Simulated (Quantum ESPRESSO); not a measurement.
# SrTiO3(001), SrO on both faces: a series in the number of cells, part 12 of 16

Aim: how the results for SrTiO3(001), SrO on both faces change with the number of cells.

Quantum ESPRESSO 7.5; plane-wave DFT, PBE, GBRV ultrasoft pseudopotentials.

So far. Step 17 (Relaxing the ions, 3 cells): The relaxation lowers the energy by 22 meV an atom.

### Step 21. Relaxation with pw.x, 4 cells

System of this step: SrTiO3(001), SrO on both faces, 4 cells. The cell holds 22 atoms: 5 Sr, 13 O and 4 Ti. Its edges and angles: a = 3.937 Å, b = 3.937 Å, c = 31.734 Å, α = 90.0°, β = 90.0°, γ = 90.0°. It derives from SrTiO3. Vacuum lies along c.

Contents of m3.relax.in:

```
&control
  prefix = 'm3.relax'
  outdir = './out'
  pseudo_dir = './pseudo'
  nstep = 90
  forc_conv_thr = 6e-05
  calculation = 'relax'
  etot_conv_thr = 1e-07
/
&system
  ibrav = 0
  nat = 22
  ntyp = 3
  ecutwfc = 40
  ecutrho = 200
  occupations = 'fixed'
/
&electrons
  conv_thr = 1e-10
  mixing_beta = 0.4
  electron_maxstep = 120
/
&ions
/
ATOMIC_SPECIES
  Sr  87.6200  sr_pbe_v1.uspp.F.UPF
  O   15.9990  o_pbe_v1.2.uspp.F.UPF
  Ti  47.8670  ti_pbe_v1.4.uspp.F.UPF
CELL_PARAMETERS angstrom
  3.93683456500000 0.00000000000000 0.00000000000000
  0.00000000000000 3.93683456500000 0.00000000000000
  0.00000000000000 0.00000000000000 31.73448370162436
ATOMIC_POSITIONS crystal
  Sr  0.000000000000 0.000000000000 0.251889168766
  O   0.500000000000 0.500000000000 0.251889168766
  Ti  0.500000000000 0.500000000000 0.313916876574
  O   0.500000000000 0.000000000000 0.313916876574
  O   0.000000000000 0.500000000000 0.313916876574
  Sr  0.000000000000 0.000000000000 0.375944584383
  O   0.500000000000 0.500000000000 0.375944584383
  Ti  0.500000000000 0.500000000000 0.437972292191
  O   0.500000000000 0.000000000000 0.437972292191
  O   0.000000000000 0.500000000000 0.437972292191
  Sr  0.000000000000 0.000000000000 0.500000000000
  O   0.500000000000 0.500000000000 0.500000000000
  Ti  0.500000000000 0.500000000000 0.562027707809
  O   0.500000000000 0.000000000000 0.562027707809
  O   0.000000000000 0.500000000000 0.562027707809
  Sr  0.000000000000 0.000000000000 0.624055415617
  O   0.500000000000 0.500000000000 0.624055415617
  Ti  0.500000000000 0.500000000000 0.686083123426
  O   0.500000000000 0.000000000000 0.686083123426
  O   0.000000000000 0.500000000000 0.686083123426
  Sr  0.000000000000 0.000000000000 0.748110831234
  O   0.500000000000 0.500000000000 0.748110831234
K_POINTS automatic
  4 4 1 0 0 0
```

Started as:

```console
OMP_NUM_THREADS=1 mpirun -n 8 pw.x -nk 1 -in m3.relax.in > m3.relax.out
```

Log:

```text
[banner, memory and clock lines left out]
Program PWSCF v.7.5 starts
[...]
Message from routine setup:
[...]
number of electrons       =       176.00
     number of Kohn-Sham states=           88
     kinetic-energy cutoff     =      40.0000  Ry
     charge density cutoff     =     200.0000  Ry
[...]
number of k points=     6
[...]
Dense  grid:   158529 G-vectors     FFT dimensions: (  36,  36, 270)
[...]
negative rho (up, down):  3.258E-01 0.000E+00
     Starting wfcs are  157 randomized atomic wfcs
[...]
negative rho (up, down):  3.185E-01 0.000E+00
[...]
estimated scf accuracy    <     205.21460561 Ry
[...]
negative rho (up, down):  3.092E-01 0.000E+00
[...]
estimated scf accuracy    <   19876.56668866 Ry
[...]
negative rho (up, down):  3.091E-01 0.000E+00
[...]
estimated scf accuracy    <    3795.66035962 Ry
[...]
negative rho (up, down):  3.129E-01 0.000E+00
[...]
estimated scf accuracy    <      23.28365013 Ry
[...]
negative rho (up, down):  3.180E-01 0.000E+00
[...]
estimated scf accuracy    <      10.14999348 Ry
[...]
negative rho (up, down):  3.221E-01 0.000E+00
[...]
estimated scf accuracy    <       2.52769654 Ry
[...]
negative rho (up, down):  3.256E-01 0.000E+00
[...]
estimated scf accuracy    <       2.14506855 Ry
[...]
negative rho (up, down):  3.289E-01 0.000E+00
[...]
estimated scf accuracy    <       1.62670681 Ry
[...]
negative rho (up, down):  3.287E-01 0.000E+00
[...]
estimated scf accuracy    <       0.99772953 Ry
[...]
negative rho (up, down):  3.294E-01 0.000E+00
[...]
estimated scf accuracy    <       0.78709646 Ry
[...]
negative rho (up, down):  3.296E-01 0.000E+00
[...]
estimated scf accuracy    <       0.50799339 Ry
[...]
negative rho (up, down):  3.290E-01 0.000E+00
[...]
estimated scf accuracy    <       0.17159520 Ry
[...]
negative rho (up, down):  3.291E-01 0.000E+00
[...]
estimated scf accuracy    <       0.06949647 Ry
[...]
negative rho (up, down):  3.295E-01 0.000E+00
[...]
estimated scf accuracy    <       0.00635768 Ry
[...]
negative rho (up, down):  3.299E-01 0.000E+00
[...]
estimated scf accuracy    <       0.01725350 Ry
[...]
negative rho (up, down):  3.301E-01 0.000E+00
[...]
estimated scf accuracy    <       0.00298020 Ry
[...]
negative rho (up, down):  3.298E-01 0.000E+00
[...]
estimated scf accuracy    <       0.00201090 Ry
[...]
negative rho (up, down):  3.308E-01 0.000E+00
[...]
estimated scf accuracy    <       0.00056479 Ry
[...]
negative rho (up, down):  3.309E-01 0.000E+00
[...]
estimated scf accuracy    <       0.00035300 Ry
[...]
negative rho (up, down):  3.309E-01 0.000E+00
[...]
estimated scf accuracy    <       0.00007313 Ry
[...]
negative rho (up, down):  3.310E-01 0.000E+00
[...]
estimated scf accuracy    <       0.00001624 Ry
[...]
negative rho (up, down):  3.309E-01 0.000E+00
[...]
estimated scf accuracy    <       0.00000115 Ry
[...]
negative rho (up, down):  3.309E-01 0.000E+00
[...]
estimated scf accuracy    <       0.00000170 Ry
[...]
negative rho (up, down):  3.309E-01 0.000E+00
[...]
estimated scf accuracy    <       0.00000087 Ry
[...]
negative rho (up, down):  3.309E-01 0.000E+00
[...]
estimated scf accuracy    <       0.00000015 Ry
[...]
negative rho (up, down):  3.309E-01 0.000E+00
[...]
estimated scf accuracy    <       0.00000008 Ry
[...]
negative rho (up, down):  3.309E-01 0.000E+00
[...]
estimated scf accuracy    <       0.00000003 Ry
[...]
negative rho (up, down):  3.309E-01 0.000E+00
[...]
estimated scf accuracy    <          5.7E-10 Ry
[...]
negative rho (up, down):  3.309E-01 0.000E+00
[...]
estimated scf accuracy    <          6.1E-10 Ry
[...]
negative rho (up, down):  3.309E-01 0.000E+00
[...]
estimated scf accuracy    <          6.1E-10 Ry
[...]
negative rho (up, down):  3.309E-01 0.000E+00
[...]
estimated scf accuracy    <          1.0E-10 Ry
[...]
negative rho (up, down):  3.309E-01 0.000E+00
[...]
highest occupied level (ev):     4.2707
!    total energy              =   -1250.65788507 Ry
     estimated scf accuracy    <          2.6E-11 Ry
[...]
one-electron contribution =  -14993.00567393 Ry
     hartree contribution      =    7557.33876877 Ry
     xc contribution           =    -259.12364306 Ry
     ewald contribution        =    6444.13266315 Ry
     convergence has been achieved in  32 iterations
     negative rho (up, down):  3.309E-01 0.000E+00
[...]
Total force =     0.098648     Total SCF correction =     0.000029
[...]
negative rho (up, down):  3.333E-01 0.000E+00
[...]
negative rho (up, down):  3.331E-01 0.000E+00
[...]
estimated scf accuracy    <       0.00225963 Ry
[...]
negative rho (up, down):  3.331E-01 0.000E+00
[...]
estimated scf accuracy    <       0.00327446 Ry
[...]
negative rho (up, down):  3.331E-01 0.000E+00
[...]
estimated scf accuracy    <       0.00009091 Ry
[...]
negative rho (up, down):  3.331E-01 0.000E+00
[...]
estimated scf accuracy    <       0.00001740 Ry
[...]
negative rho (up, down):  3.331E-01 0.000E+00
[...]
estimated scf accuracy    <       0.00000212 Ry
[...]
negative rho (up, down):  3.331E-01 0.000E+00
[...]
estimated scf accuracy    <       0.00000052 Ry
[...]
negative rho (up, down):  3.331E-01 0.000E+00
[...]
estimated scf accuracy    <       0.00000008 Ry
[...]
negative rho (up, down):  3.330E-01 0.000E+00
[...]
estimated scf accuracy    <       0.00000003 Ry
[...]
negative rho (up, down):  3.330E-01 0.000E+00
[...]
estimated scf accuracy    <          5.7E-09 Ry
[...]
negative rho (up, down):  3.330E-01 0.000E+00
[...]
estimated scf accuracy    <          8.7E-10 Ry
[...]
negative rho (up, down):  3.330E-01 0.000E+00
[...]
estimated scf accuracy    <          1.7E-09 Ry
[...]
negative rho (up, down):  3.330E-01 0.000E+00
[...]
estimated scf accuracy    <          3.7E-10 Ry
[...]
negative rho (up, down):  3.330E-01 0.000E+00
[...]
highest occupied level (ev):     4.2497
!    total energy              =   -1250.66652382 Ry
     estimated scf accuracy    <          1.8E-11 Ry
[...]
one-electron contribution =  -14998.84519279 Ry
     hartree contribution      =    7559.88433722 Ry
     xc contribution           =    -259.13138211 Ry
     ewald contribution        =    6447.42571386 Ry
[...]
negative rho (up, down):  3.301E-01 0.000E+00
[...]
highest occupied level (ev):     4.0647
!    total energy              =   -1250.68065932 Ry
     estimated scf accuracy    <          3.4E-11 Ry
[...]
one-electron contribution =  -15022.88298085 Ry
     hartree contribution      =    7570.72345949 Ry
     xc contribution           =    -259.17000699 Ry
     ewald contribution        =    6460.64886904 Ry
     convergence has been achieved in  13 iterations
     negative rho (up, down):  3.301E-01 0.000E+00
[...]
Total force =     0.037939     Total SCF correction =     0.000024
[...]
negative rho (up, down):  3.368E-01 0.000E+00
[...]
negative rho (up, down):  3.352E-01 0.000E+00
[...]
estimated scf accuracy    <       0.01115396 Ry
[...]
negative rho (up, down):  3.350E-01 0.000E+00
[...]
estimated scf accuracy    <       0.02282780 Ry
[...]
negative rho (up, down):  3.348E-01 0.000E+00
[...]
estimated scf accuracy    <       0.00056616 Ry
[...]
negative rho (up, down):  3.346E-01 0.000E+00
[...]
estimated scf accuracy    <       0.00014480 Ry
[...]
negative rho (up, down):  3.345E-01 0.000E+00
[...]
estimated scf accuracy    <       0.00002349 Ry
[...]
negative rho (up, down):  3.344E-01 0.000E+00
[...]
estimated scf accuracy    <       0.00000375 Ry
[...]
negative rho (up, down):  3.344E-01 0.000E+00
[...]
estimated scf accuracy    <       0.00000081 Ry
[...]
negative rho (up, down):  3.344E-01 0.000E+00
[...]
estimated scf accuracy    <       0.00000015 Ry
[...]
negative rho (up, down):  3.344E-01 0.000E+00
[...]
estimated scf accuracy    <       0.00000003 Ry
[...]
negative rho (up, down):  3.344E-01 0.000E+00
[...]
estimated scf accuracy    <          4.9E-09 Ry
[...]
negative rho (up, down):  3.344E-01 0.000E+00
[...]
estimated scf accuracy    <          4.8E-10 Ry
[...]
negative rho (up, down):  3.344E-01 0.000E+00
[...]
estimated scf accuracy    <          4.9E-10 Ry
[...]
negative rho (up, down):  3.344E-01 0.000E+00
[...]
highest occupied level (ev):     3.9162
!    total energy              =   -1250.68472778 Ry
     estimated scf accuracy    <          4.9E-11 Ry
[...]
one-electron contribution =  -15047.37674682 Ry
     hartree contribution      =    7582.13462541 Ry
     xc contribution           =    -259.22244816 Ry
     ewald contribution        =    6473.77984179 Ry
     convergence has been achieved in  13 iterations
     negative rho (up, down):  3.344E-01 0.000E+00
[...]
Total force =     0.025612     Total SCF correction =     0.000022
[...]
negative rho (up, down):  3.340E-01 0.000E+00
[...]
negative rho (up, down):  3.339E-01 0.000E+00
[...]
estimated scf accuracy    <       0.00019058 Ry
[...]
negative rho (up, down):  3.339E-01 0.000E+00
[...]
estimated scf accuracy    <       0.00012223 Ry
[...]
negative rho (up, down):  3.339E-01 0.000E+00
[...]
estimated scf accuracy    <       0.00001758 Ry
[...]
negative rho (up, down):  3.339E-01 0.000E+00
[...]
estimated scf accuracy    <       0.00000431 Ry
[...]
negative rho (up, down):  3.339E-01 0.000E+00
[...]
estimated scf accuracy    <       0.00000059 Ry
[...]
negative rho (up, down):  3.339E-01 0.000E+00
[...]
estimated scf accuracy    <       0.00000012 Ry
[...]
negative rho (up, down):  3.339E-01 0.000E+00
[...]
estimated scf accuracy    <       0.00000002 Ry
[...]
negative rho (up, down):  3.339E-01 0.000E+00
[...]
estimated scf accuracy    <          7.3E-09 Ry
[...]
negative rho (up, down):  3.339E-01 0.000E+00
[...]
estimated scf accuracy    <          1.1E-09 Ry
[...]
negative rho (up, down):  3.339E-01 0.000E+00
[...]
estimated scf accuracy    <          7.2E-10 Ry
[...]
negative rho (up, down):  3.339E-01 0.000E+00
[...]
estimated scf accuracy    <          2.2E-10 Ry
[...]
negative rho (up, down):  3.339E-01 0.000E+00
[...]
estimated scf accuracy    <          2.0E-10 Ry
[...]
negative rho (up, down):  3.339E-01 0.000E+00
[...]
highest occupied level (ev):     3.9147
!    total energy              =   -1250.68525466 Ry
     estimated scf accuracy    <          1.1E-11 Ry
[...]
one-electron contribution =  -15052.04431900 Ry
     hartree contribution      =    7584.51741812 Ry
     xc contribution           =    -259.23638826 Ry
     ewald contribution        =    6476.07803447 Ry
     convergence has been achieved in  13 iterations
     negative rho (up, down):  3.339E-01 0.000E+00
[...]
negative rho (up, down):  3.309E-01 0.000E+00
[...]
negative rho (up, down):  3.309E-01 0.000E+00
[...]
estimated scf accuracy    <       0.00004295 Ry
[...]
negative rho (up, down):  3.309E-01 0.000E+00
[...]
estimated scf accuracy    <       0.00008710 Ry
[...]
negative rho (up, down):  3.309E-01 0.000E+00
[...]
estimated scf accuracy    <       0.00000118 Ry
[...]
negative rho (up, down):  3.309E-01 0.000E+00
[...]
estimated scf accuracy    <       0.00000074 Ry
[...]
negative rho (up, down):  3.309E-01 0.000E+00
[...]
estimated scf accuracy    <       0.00000012 Ry
[...]
negative rho (up, down):  3.309E-01 0.000E+00
[...]
estimated scf accuracy    <       0.00000002 Ry
[...]
negative rho (up, down):  3.309E-01 0.000E+00
[...]
estimated scf accuracy    <          2.8E-09 Ry
[...]
negative rho (up, down):  3.309E-01 0.000E+00
[...]
estimated scf accuracy    <          1.2E-09 Ry
[...]
negative rho (up, down):  3.309E-01 0.000E+00
[...]
estimated scf accuracy    <          4.0E-10 Ry
[...]
negative rho (up, down):  3.309E-01 0.000E+00
[...]
estimated scf accuracy    <          1.1E-10 Ry
[...]
negative rho (up, down):  3.309E-01 0.000E+00
[...]
estimated scf accuracy    <          1.5E-10 Ry
[...]
negative rho (up, down):  3.309E-01 0.000E+00
[...]
estimated scf accuracy    <          4.2E-11 Ry
[...]
negative rho (up, down):  3.309E-01 0.000E+00
[...]
highest occupied level (ev):     3.8735
!    total energy              =   -1250.68607540 Ry
     estimated scf accuracy    <          2.8E-12 Ry
[...]
one-electron contribution =  -15135.61817807 Ry
     hartree contribution      =    7626.43733123 Ry
     xc contribution           =    -259.29256575 Ry
     ewald contribution        =    6517.78733719 Ry
     convergence has been achieved in  13 iterations
     negative rho (up, down):  3.309E-01 0.000E+00
[...]
Total force =     0.000951     Total SCF correction =     0.000008
[...]
negative rho (up, down):  3.308E-01 0.000E+00
[...]
negative rho (up, down):  3.308E-01 0.000E+00
[...]
estimated scf accuracy    <       0.00000270 Ry
[...]
negative rho (up, down):  3.308E-01 0.000E+00
[...]
estimated scf accuracy    <       0.00000440 Ry
[...]
negative rho (up, down):  3.308E-01 0.000E+00
[...]
estimated scf accuracy    <       0.00000005 Ry
[...]
negative rho (up, down):  3.308E-01 0.000E+00
[...]
estimated scf accuracy    <       0.00000003 Ry
[...]
negative rho (up, down):  3.308E-01 0.000E+00
[...]
estimated scf accuracy    <          7.8E-09 Ry
[...]
negative rho (up, down):  3.308E-01 0.000E+00
[...]
estimated scf accuracy    <          1.5E-09 Ry
[...]
negative rho (up, down):  3.308E-01 0.000E+00
[...]
estimated scf accuracy    <          3.4E-10 Ry
[...]
negative rho (up, down):  3.308E-01 0.000E+00
[...]
estimated scf accuracy    <          1.9E-10 Ry
[...]
negative rho (up, down):  3.308E-01 0.000E+00
[...]
estimated scf accuracy    <          2.3E-11 Ry
[...]
negative rho (up, down):  3.308E-01 0.000E+00
[...]
estimated scf accuracy    <          1.8E-11 Ry
[...]
negative rho (up, down):  3.308E-01 0.000E+00
[...]
estimated scf accuracy    <          1.2E-11 Ry
[...]
negative rho (up, down):  3.30
```

The job ended after 35 min (8 MPI ranks of Arm Neoverse N1, shared host; peak memory 1.4 GiB; 4.7 h of CPU time).

Relaxation path (22 of 26):

```tsv
step	energy less that of the first step (eV)	largest force (eV/Å)
1	0.0000	1.4249
2	-0.1175	1.1865
3	-0.2133	0.9258
5	-0.3652	0.3709
6	-0.3724	0.2794
7	-0.3777	0.1810
8	-0.3820	0.0415
9	-0.3826	0.0323
11	-0.3828	0.0188
12	-0.3829	0.0175
13	-0.3830	0.0145
14	-0.3831	0.0155
15	-0.3831	0.0157
16	-0.3832	0.0138
18	-0.3834	0.0244
19	-0.3835	0.0234
20	-0.3835	0.0130
21	-0.3836	0.0066
22	-0.3836	0.0063
24	-0.3836	0.0042
25	-0.3836	0.0020
26	-0.3836	0.0003
```

The atoms that moved most (Å):

```tsv
atom	dx	dy	dz	length
Sr1	0.000	0.000	0.205	0.205
Sr21	0.000	0.000	-0.205	0.205
Ti18	0.000	0.000	0.073	0.073
Ti3	0.000	0.000	-0.073	0.073
Sr6	0.000	0.000	0.054	0.054
Sr16	0.000	0.000	-0.054	0.054
O19	0.000	0.000	0.026	0.026
O20	0.000	0.000	0.026	0.026
```

The relaxation lowers the energy by 17 meV an atom.

This step gave:

```
free energy                    : -17016.4510 eV
valence top, on the run's zero : 3.873 eV
```

(Part 12 of 16 ends here.)

[Logs are printed without paths, hosts, clocks, repeated set-up lines and the standing remarks that a program may print on its own settings, such as how far it seeks lower states.]

[Hosts, paths, dates, database ids (printed as entryN), source tags and the programs' standing remarks are cut or masked in the printed files.]

[Maps of the electrostatic potential energy from the unnamed code leave out the sawtooth potential of an applied field or a dipole correction, so their vacuum need not be flat; planar profiles and work functions include it.]
